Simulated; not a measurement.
# Li wire along [111], 5 atoms a period: bands by functional and under strain

Wanted: the relaxed geometry and the bands of the Li wire along [111], 5 atoms a period.

Main program and level: unnamed code; DFT PBE, plane waves, PAW; relaxation of a wire's period, in the first sound run; inputs show where later runs differ.

**1. The starting structure**

The cell holds 5 atoms: 5 Li. Its edges and angles: a = 11.665 Å, b = 11.013 Å, c = 2.979 Å, α = 90.0°, β = 90.0°, γ = 90.0°. Vacuum lies along a and b. The structure's axis is c.

**2. Relaxation of atoms and period**

Band widths follow the bond lengths, so the wire is relaxed first. The atoms and the third cell vector are free; the box across stays fixed as vacuum. A Fermi-Dirac smearing is set since the result may be a metal. The pressure printed is a third of the stress's trace over the whole box, vacuum included; only the stress along the axis is relaxed.

input.yaml reads:

```yaml
crystal:
  lattice:
    - [11.665, 0.0, 0.0]
    - [0.0, 11.013, 0.0]
    - [0.0, 0.0, 2.979127389]
  atoms:
    - { symbol: Li, position: [0.499995485, 0.43624572, 0.0] }
    - { symbol: Li, position: [0.499995485, 0.691285059, 0.333333333] }
    - { symbol: Li, position: [0.708520759, 0.308726051, 0.333333333] }
    - { symbol: Li, position: [0.29147021, 0.56376539, 0.666666667] }
    - { symbol: Li, position: [0.708520759, 0.56376539, 0.666666667] }
kpoints:
  mp_grid: { grid: [1, 1, 27] }
scf:
  occupations: { method: fermi_dirac, width: 0.05 }
hamiltonian:
  xc: pbe
relax:
  cell: { fix: [a, b, alpha, beta, gamma] }
  max_steps: 60
```

Launch:

```sh
$ dft run input.yaml --threads 8 --pin off --max-ram 16384MiB --backend cpu --events-out ev --progress --plain --runs-dir out
```

Numbers of over 12 decimals in the logs are rounded to 6 here.

The program printed:

```text
Engine: dft, x86_64-unknown-linux-gnu
Pseudopotentials: kind: paw
Pseudopotential: Li, paw, valence charge 3, recommended cutoff 420 eV (normal), Li.paw
Functional definition: PBE
  parameter kappa = 0.804
  parameter beta = 0.066725
  exchange = pbe_x(kappa = kappa, mu = beta*pi^2/3)
  correlation = pbe_c(beta = beta)
Crystal: 5 atoms, lattice volume = 382.719 Å³
Basis set: ecut = 420 eV, 7415 PW (Γ), exchange–correlation on 160×150×40 points (8 copies of the dense FFT grid, shifted against one another)
Bands: 13, of which v1, the nominal top of the filled ones, is band 8 counted from 1 (7 counted from 0)
Symmetry: 1 space group operations
Space group: P1 (ITA 1), of the structure as read, at distance tolerance 7.3e-5 Å
k-points: 14 of 27 (time reversal used)
Non-local potential: Li, projectors of the file, l = 0: 3, l = 1: 2, l = 2: 1
PAW form: soft (Blöchl's): semilocal exchange-correlation on the pseudo side does not see the compensation charge
PAW one-centre angular grid: Li, 110 points (default); XC on 64 Gauss nodes
Initial density: superposition of atomic densities (neutral atoms: chi_scale 0, normalization atom), corrected by the library's trained network
Initial wavefunctions: pseudopotential atomic-orbital guess
Functional: x = pbe(κ = 0.804, μ = 0.219515), c = pbe(β = 0.066725)
SCF iter   1: F=—  HF=-1021.128810 eV  |F-HF|=—  |Δ(HF+E_count)|=         —  Δρ=1.15e-3  dr2=5.12e-2  ethr=1.77e-3  ⟨swp⟩=7.4  Hψ=1342  notcnv=0
preconditioner: auto → LDOS  [metal: Δε(μ)=0.046 eV  Ē_g=2.688 eV  σ=0.050 eV  W_gap=0.22  n_scr=24 (ndim 8)  ℏωp=4.2 eV  f_vac=0.437  D(μ)=3.27/eV (n_scr^D=16)  β→1.0]
SCF iter   2: F=—  HF=-1021.123878 eV  |F-HF|=—  |Δ(HF+E_count)|=   4.93e-3  Δρ=4.35e-4  dr2=2.65e-3  ethr=3.42e-4  ⟨swp⟩=2.0  Hψ=362  notcnv=0
SCF iter   3: F=—  HF=-1021.125576 eV  |F-HF|=—  |Δ(HF+E_count)|=   1.70e-3  Δρ=1.46e-4  dr2=6.26e-4  ethr=1.76e-5  ⟨swp⟩=2.0  Hψ=273  notcnv=0
SCF iter   4: F=—  HF=-1021.125835 eV  |F-HF|=—  |Δ(HF+E_count)|=   2.59e-4  Δρ=4.27e-5  dr2=3.50e-5  ethr=4.17e-6  ⟨swp⟩=1.9  Hψ=221  notcnv=0
SCF iter   5: F=—  HF=-1021.125841 eV  |F-HF|=—  |Δ(HF+E_count)|=   6.13e-6  Δρ=1.26e-5  dr2=3.66e-6  ethr=2.33e-7  ⟨swp⟩=2.0  Hψ=229  notcnv=0
SCF iter   6: F=—  HF=-1021.125843 eV  |F-HF|=—  |Δ(HF+E_count)|=   1.67e-6  Δρ=4.41e-6  dr2=3.69e-7  ethr=2.44e-8  ⟨swp⟩=1.9  Hψ=211  notcnv=0
SCF iter   7: F=-1021.125844 eV  HF=-1021.125844 eV  |F-HF|=1.52e-8  |Δ(HF+E_count)|=   3.50e-7  Δρ=1.26e-6  dr2=3.20e-8  ethr=6.67e-10  ⟨swp⟩=4.2  Hψ=505  notcnv=0
SCF 1 converged in 7 iterations: F = -1021.125844 eV  dr2 = 3.20e-8
  greatest PAW one-centre occupation: 1.000 electrons in one spin orbital (limit 2), on the Li atom at site 3 (counted from 0), in its partial waves of l = 0
relax step   1: F+E_penalty+E_count = -1021.12584352 eV  Δ(F+E_penalty+E_count) = +0.000e0 eV  max|allowed force component| = 2.225e-1 eV/Å  Δτ_max = 0.0000 Å  P = -0.143 GPa  Ω = 382.719 Å³  fix = [a, b, alpha, beta, gamma]  reactions: a -0.309, b -0.315 GPa; alpha +0.032, beta -0.056, gamma +0.020 GPa/rad  (7 SCF iters, dr2 threshold 1.00e-7 eV, accepted)
Crystal: 5 atoms, lattice volume = 386.357 Å³
Basis set: ecut = 420 eV, 7493 PW (Γ), exchange–correlation on 160×150×40 points (8 copies of the dense FFT grid, shifted against one another)
Initial density: handed on by an earlier stage of this run
Initial wavefunctions: those handed on with the density
iter 1 solved again at ethr=9.35e-4 eV; its pass at ethr=3.10e-3 eV (dr2=1.40e-1 eV) is discarded
SCF iter   1: F=—  HF=-1021.218795 eV  |F-HF|=—  |Δ(HF+E_count)|=         —  Δρ=2.23e-3  dr2=1.42e-1  ethr=9.35e-4  ⟨swp⟩=1.0  Hψ=1408  notcnv=0
preconditioner: auto → LDOS  [metal: Δε(μ)=0.061 eV  Ē_g=2.813 eV  σ=0.050 eV  W_gap=0.29  n_scr=24 (ndim 8)  ℏωp=4.2 eV  f_vac=0.457  D(μ)=2.68/eV (n_scr^D=10)  β→1.0]
SCF iter   2: F=—  HF=-1021.189994 eV  |F-HF|=—  |Δ(HF+E_count)|=   2.88e-2  Δρ=8.44e-4  dr2=7.02e-3  ethr=9.35e-4  ⟨swp⟩=2.1  Hψ=284  notcnv=0
SCF iter   3: F=—  HF=-1021.193455 eV  |F-HF|=—  |Δ(HF+E_count)|=   3.46e-3  Δρ=1.81e-4  dr2=6.74e-4  ethr=4.68e-5  ⟨swp⟩=2.1  Hψ=294  notcnv=0
SCF iter   4: F=—  HF=-1021.193524 eV  |F-HF|=—  |Δ(HF+E_count)|=   6.84e-5  Δρ=4.21e-5  dr2=2.07e-5  ethr=4.50e-6  ⟨swp⟩=1.6  Hψ=197  notcnv=0
SCF iter   5: F=—  HF=-1021.193508 eV  |F-HF|=—  |Δ(HF+E_count)|=   1.51e-5  Δρ=9.83e-6  dr2=1.26e-6  ethr=1.38e-7  ⟨swp⟩=2.0  Hψ=224  notcnv=0
SCF iter   6: F=-1021.193510 eV  HF=-1021.193510 eV  |F-HF|=4.75e-8  |Δ(HF+E_count)|=   1.31e-6  Δρ=2.47e-6  dr2=9.76e-8  ethr=3.33e-9  ⟨swp⟩=4.3  Hψ=501  notcnv=0
SCF 2 converged in 6 iterations: F = -1021.193510 eV  dr2 = 9.76e-8
relax step   2: F+E_penalty+E_count = -1021.19350975 eV  Δ(F+E_penalty+E_count) = -6.767e-2 eV  max|allowed force component| = 5.638e-2 eV/Å  Δτ_max = 0.1921 Å  P = +0.030 GPa  Ω = 386.357 Å³  energy of the carried Pulay correction = -5.955e-6 eV  fix = [a, b, alpha, beta, gamma]  reactions: a -0.118, b +0.038 GPa; alpha -0.007, beta -0.035, gamma -0.008 GPa/rad  (6 SCF iters, dr2 threshold 5.00e-7 eV, accepted)
Crystal: 5 atoms, lattice volume = 389.928 Å³
Basis set: ecut = 420 eV, 7581 PW (Γ), exchange–correlation on 160×150×40 points (8 copies of the dense FFT grid, shifted against one another)
iter 1 solved again at ethr=1.56e-4 eV; its pass at ethr=3.10e-3 eV (dr2=2.34e-2 eV) is discarded
SCF iter   1: F=—  HF=-1021.213814 eV  |F-HF|=—  |Δ(HF+E_count)|=         —  Δρ=1.19e-3  dr2=2.46e-2  ethr=1.56e-4  ⟨swp⟩=1.0  Hψ=1390  notcnv=0
preconditioner: auto → LDOS  [metal: Δε(μ)=0.073 eV  Ē_g=2.769 eV  σ=0.050 eV  W_gap=0.35  n_scr=24 (ndim 8)  ℏωp=4.2 eV  f_vac=0.461  D(μ)=2.70/eV (n_scr^D=10)  β→1.0]
SCF iter   2: F=—  HF=-1021.210969 eV  |F-HF|=—  |Δ(HF+E_count)|=   2.85e-3  Δρ=3.69e-4  dr2=1.66e-3  ethr=1.56e-4  ⟨swp⟩=2.1  Hψ=271  notcnv=0
SCF iter   3: F=—  HF=-1021.211605 eV  |F-HF|=—  |Δ(HF+E_count)|=   6.36e-4  Δρ=1.05e-4  dr2=1.53e-4  ethr=1.11e-5  ⟨swp⟩=2.0  Hψ=292  notcnv=0
SCF iter   4: F=—  HF=-1021.211680 eV  |F-HF|=—  |Δ(HF+E_count)|=   7.55e-5  Δρ=3.22e-5  dr2=1.38e-5  ethr=1.02e-6  ⟨swp⟩=1.8  Hψ=210  notcnv=0
SCF iter   5: F=—  HF=-1021.211689 eV  |F-HF|=—  |Δ(HF+E_count)|=   9.08e-6  Δρ=6.06e-6  dr2=5.45e-7  ethr=9.18e-8  ⟨swp⟩=1.8  Hψ=214  notcnv=0
SCF iter   6: F=-1021.211690 eV  HF=-1021.211690 eV  |F-HF|=1.02e-8  |Δ(HF+E_count)|=   5.02e-7  Δρ=1.37e-6  dr2=3.26e-8  ethr=1.32e-9  ⟨swp⟩=4.3  Hψ=502  notcnv=0
SCF 3 converged in 6 iterations: F = -1021.211690 eV  dr2 = 3.26e-8
[...]
relax step   9: F+E_penalty+E_count = -1021.26125386 eV  Δ(F+E_penalty+E_count) = -2.492e-3 eV  max|allowed force component| = 5.014e-2 eV/Å  Δτ_max = 0.1919 Å  P = -0.064 GPa  Ω = 394.744 Å³  energy of the carried Pulay correction = -1.947e-5 eV  fix = [a, b, alpha, beta, gamma]  reactions: a -0.284, b +0.121 GPa; alpha -0.014, beta +0.017, gamma +0.028 GPa/rad  (6 SCF iters, dr2 threshold 4.37e-8 eV, accepted)
relax step  10: F+E_penalty+E_count = -1021.26583584 eV  Δ(F+E_penalty+E_count) = -4.582e-3 eV  max|allowed force component| = 3.300e-2 eV/Å  Δτ_max = 0.1924 Å  P = -0.114 GPa  Ω = 393.064 Å³  energy of the carried Pulay correction = -1.678e-5 eV  fix = [a, b, alpha, beta, gamma]  reactions: a -0.342, b +0.008 GPa; alpha -0.013, beta -0.002, gamma -0.011 GPa/rad  (6 SCF iters, dr2 threshold 1.57e-7 eV, accepted)
relax step  11: F+E_penalty+E_count = -1021.26406850 eV  Δ(F+E_penalty+E_count) = +1.767e-3 eV  max|allowed force component| = 6.091e-2 eV/Å  Δτ_max = 0.0879 Å  P = -0.049 GPa  Ω = 393.010 Å³  energy of the carried Pulay correction = -1.670e-5 eV  fix = [a, b, alpha, beta, gamma]  (6 SCF iters, dr2 threshold 6.81e-8 eV, rejected (line search))
relax step  12: F+E_penalty+E_count = -1021.26691763 eV  Δ(F+E_penalty+E_count) = -1.082e-3 eV  max|allowed force component| = 8.441e-3 eV/Å  Δτ_max = 0.0385 Å  P = -0.091 GPa  Ω = 393.250 Å³  energy of the carried Pulay correction = -1.708e-5 eV  fix = [a, b, alpha, beta, gamma]  reactions: a -0.329, b +0.061 GPa; alpha +0.002, beta -0.000, gamma +0.006 GPa/rad  (9 SCF iters, accepted)
relax step  13: F+E_penalty+E_count = -1021.26709238 eV  Δ(F+E_penalty+E_count) = -1.747e-4 eV  max|allowed force component| = 3.107e-3 eV/Å  Δτ_max = 0.0168 Å  P = -0.087 GPa  Ω = 393.075 Å³  energy of the carried Pulay correction = -1.680e-5 eV  fix = [a, b, alpha, beta, gamma]  reactions: a -0.316, b +0.054 GPa; alpha -0.001, beta -0.001, gamma -0.001 GPa/rad  (7 SCF iters, accepted)
relax step  14: F+E_penalty+E_count = -1021.26714861 eV  Δ(F+E_penalty+E_count) = -5.623e-5 eV  max|allowed force component| = 2.631e-3 eV/Å  Δτ_max = 0.0121 Å  P = -0.085 GPa  Ω = 392.993 Å³  energy of the carried Pulay correction = -1.667e-5 eV  fix = [a, b, alpha, beta, gamma]  reactions: a -0.310, b +0.053 GPa; alpha -0.002, beta -0.000, gamma -0.002 GPa/rad  (6 SCF iters, accepted)
relax step  15: F+E_penalty+E_count = -1021.26721785 eV  Δ(F+E_penalty+E_count) = -6.924e-5 eV  max|allowed force component| = 2.557e-3 eV/Å  Δτ_max = 0.0281 Å  P = -0.082 GPa  Ω = 392.926 Å³  energy of the carried Pulay correction = -1.656e-5 eV  fix = [a, b, alpha, beta, gamma]  reactions: a -0.304, b +0.052 GPa; alpha -0.001, beta +0.001, gamma -0.002 GPa/rad  (7 SCF iters, accepted)
Basis set: ecut = 420 eV, 7629 PW (Γ), exchange–correlation on 160×150×48 points (8 copies of the dense FFT grid, shifted against one another)
Initial wavefunctions: pseudopotential atomic-orbital guess (no wavefunctions were taken with the density)
iter 1 solved again at ethr=5.74e-6 eV; its pass at ethr=3.10e-3 eV (dr2=8.61e-4 eV) is discarded
SCF iter   1: F=—  HF=-1021.265660 eV  |F-HF|=—  |Δ(HF+E_count)|=         —  Δρ=4.83e-5  dr2=1.91e-6  ethr=5.74e-6  ⟨swp⟩=2.2  Hψ=1701  notcnv=0
eigensolver tolerance schedule: the retry pair's looser diagonalisation over-reported the residual by 450.35 of it (diagonalisation noise at 5.07 of the residual, at the tolerance the schedule requests for it); recorded, not acted on — ethr = c·dr2/N_el stays at c = 1.0e-1
preconditioner: auto → LDOS  [metal: Δε(μ)=0.049 eV  Ē_g=2.726 eV  σ=0.050 eV  W_gap=0.24  n_scr=24 (ndim 8)  ℏωp=4.2 eV  f_vac=0.433  D(μ)=3.02/eV (n_scr^D=12)  β→1.0]
SCF iter   2: F=—  HF=-1021.267229 eV  |F-HF|=—  |Δ(HF+E_count)|=   1.57e-3  Δρ=4.52e-6  dr2=1.05e-6  ethr=1.27e-8  ⟨swp⟩=4.3  Hψ=362  notcnv=0
SCF iter   3: F=—  HF=-1021.267214 eV  |F-HF|=—  |Δ(HF+E_count)|=   1.51e-5  Δρ=4.57e-6  dr2=2.40e-7  ethr=6.99e-9  ⟨swp⟩=2.4  Hψ=228  notcnv=0
SCF iter   4: F=—  HF=-1021.267224 eV  |F-HF|=—  |Δ(HF+E_count)|=   1.05e-5  Δρ=1.43e-6  dr2=5.67e-8  ethr=1.60e-9  ⟨swp⟩=2.5  Hψ=237  notcnv=0
SCF iter   5: F=—  HF=-1021.267229 eV  |F-HF|=—  |Δ(HF+E_count)|=   4.90e-6  Δρ=2.83e-7  dr2=2.57e-9  ethr=3.78e-10  ⟨swp⟩=2.0  Hψ=222  notcnv=0
SCF iter   6: F=—  HF=-1021.267229 eV  |F-HF|=—  |Δ(HF+E_count)|=   4.64e-8  Δρ=1.20e-7  dr2=6.71e-10  ethr=1.71e-11  ⟨swp⟩=1.8  Hψ=219  notcnv=0
SCF iter   7: F=-1021.267229 eV  HF=-1021.267229 eV  |F-HF|=2.01e-11  |Δ(HF+E_count)|=  2.89e-10  Δρ=3.22e-8  dr2=3.50e-11  ethr=1.00e-12  ⟨swp⟩=3.6  Hψ=596  notcnv=0
SCF 16 converged in 7 iterations: F = -1021.267229 eV  dr2 = 3.50e-11
relax step  16: F+E_penalty+E_count = -1021.26722927 eV  Δ(F+E_penalty+E_count) = -1.142e-5 eV  max|allowed force component| = 2.555e-3 eV/Å  Δτ_max = 0.0000 Å  P = -0.082 GPa  Ω = 392.926 Å³  fix = [a, b, alpha, beta, gamma]  reactions: a -0.304, b +0.052 GPa; alpha -0.001, beta +0.001, gamma -0.002 GPa/rad  stress off target by 5.11e-3 GPa on what of the cell is left free  SCF on the basis re-selected at this cell (its energy is not comparable with the rows above)  (7 SCF iters)
basis re-selected at this cell: Δ(F+E_penalty+E_count) = -1.142e-5 eV, ΔP = -0.000 GPa vs the last step (what re-selecting the basis moved, of the pressure what is left beyond the Pulay correction that the steps carried, after the strain that the cell walked since its last selection, with what the two solves' SCF thresholds leave and, on support functions, any second-order correction that the steps lacked; it is no measure of the basis error at this ecutwfc). The dense FFT grid was sized anew with the basis: this SCF ran on 80×75×24 points, the steps before it on 80×75×20, so part of this shift can come from that change (see relax.cell in the input reference). [rest of the remark cut]
SCF converged after 7 iterations
Free energy (F): -1021.267229 eV
Harris-Foulkes:  -1021.267229 eV  (|F-HF|=2.01e-11)
Internal energy: -1021.243083 eV  (E = F + TS)
E sigma→0 (E₀):  -1021.255156 eV
Entropy (-TS):   -0.024146 eV (-4.829 meV/atom)
Fermi energy:    -1.829662 eV
--- Per-component energies (eV) ---
  E_band       = -504.938454
  E_kinetic    = 103.260530
  E_local      = -1405.246907  (includes V_loc(G=0)·N_el)
  E_nonlocal   = -166.355892
  E_hartree    = 543.796570
  E_xc         = -47.629673
  E_vxc        = -61.219065  (∫ρ·V_xc dr)
  E_paw        = -104.934949  (= ΣΔE_a)
  E_vpaw       = -62.970321  (= ΣTr[D̂ρ^β])
  E_aug_tail   = 0.000058  (compensation charges beyond the density's cutoff)
  E_ewald      = 55.867178
  E_smearing   = -0.024146  (= −TS)
  E_closure    = 0.000000  (closes the sum)
  Σ components = -1021.267229   (vs F -1021.267229, Δ=0.00e0)
--- Forces (eV/Å), atoms counted from 1 ---
  atom   1  Li    -0.00151719    -0.00016811    -0.00101471
  atom   2  Li    -0.00070712    -0.00006219     0.00033393
  atom   3  Li     0.00131941     0.00049845    -0.00040627
  atom   4  Li    -0.00165069    -0.00005461     0.00044257
  atom   5  Li     0.00255544    -0.00022951     0.00064454
  max |Σ_I F_I| component: 1.60e-5 eV/Å
--- Stress (GPa, compression-positive) ---
       -0.304081       0.002360      -0.000561
        0.002360       0.052159       0.000951
       -0.000561       0.000951       0.005108
  P = ⅓ Tr σ = -0.0823 GPa (-0.823 kbar)
--- Relaxed structure (15 steps of the walk, 14 accepted, 1 SCFs on fresh bases) ---
  F+E_penalty+E_count = -1021.26722927 eV   max|allowed force component| = 2.555e-3 eV/Å   (the final SCF, on the basis selected at the relaxed cell)
  cell:  # Å, volume = 392.9257 Å³
    - [11.665, 0, 0]
    - [0, 11.013, 0]
    - [0, 0, 3.058582]
  atoms:
    - { symbol: Li, position: [0.541111, 0.423479, -0.192190] }
    - { symbol: Li, position: [0.438696, 0.624324, 0.299403] }
    - { symbol: Li, position: [0.776114, 0.431052, 0.302004] }
    - { symbol: Li, position: [0.285753, 0.450633, 0.793149] }
    - { symbol: Li, position: [0.666829, 0.634300, 0.797632] }
```

It took 14 s on 8 threads of AMD EPYC 9R14 (Zen 4), shared host; peak memory 0.68 GiB; 96 s of CPU time.

The steps of the relaxation:

```
step  energy less that of the first step (eV)  largest force component (eV/Å)  pressure (GPa)  volume (Å³)
   1                                   0.0000                          0.2225           -0.14       382.72
   2                                  -0.0677                          0.0564            0.03       386.36
   3                                  -0.0858                          0.0438            0.06       389.93
   4                                  -0.0999                          0.0215            0.01       393.30
   5                                  -0.1109                          0.0334           -0.06       395.37
   6                                  -0.1199                          0.0302           -0.10       396.64
   7                                  -0.1258                          0.0268           -0.12       397.07
   8                                  -0.1329                          0.0264           -0.12       396.24
   9                                  -0.1354                          0.0501           -0.06       394.74
  10                                  -0.1400                          0.0330           -0.11       393.06
  11                                  -0.1382                          0.0609           -0.05       393.01
  12                                  -0.1411                          0.0084           -0.09       393.25
  13                                  -0.1412                          0.0031           -0.09       393.07
  14                                  -0.1413                          0.0026           -0.08       392.99
  15                                  -0.1414                          0.0026           -0.08       392.93
 16*                                  -0.1414                          0.0026           -0.08       392.93
```

Relaxation steps marked * repeat the geometry before them on a plane-wave basis chosen anew for their cell, so energy and pressure can jump there. Relaxation step 11 was tried and not accepted.

```
cell as run  before  after  change
      c (Å)   2.979  3.059  +2.7 %
```

The atoms that moved most (Å, along periodic axes as changes of fractional coordinates times the final cell, across vacuum about the mean position):

```
atom      dx      dy      dz  length
 Li3   0.788   1.347  -0.096   1.564
 Li4  -0.067  -1.246   0.387   1.306
 Li2  -0.715  -0.737  -0.104   1.032
 Li5  -0.486   0.777   0.401   1.000
 Li1   0.480  -0.141  -0.588   0.772
```

This step gave:

| Quantity | Value |
| --- | --- |
| energy at zero smearing | -1021.2552 eV |
| cell length along the wire | 3.059 Å |

The cell's length comes to 3.059 Å with spin left out.

(Continued in part 2 of 4.)

[Logs are printed without paths, hosts, clocks, repeated set-up lines and the standing remarks that a program may print on its own settings, such as how far it seeks lower states.]

[Hosts, paths, dates, database ids (printed as entryN), source tags and the programs' standing remarks are cut or masked in the printed files.]
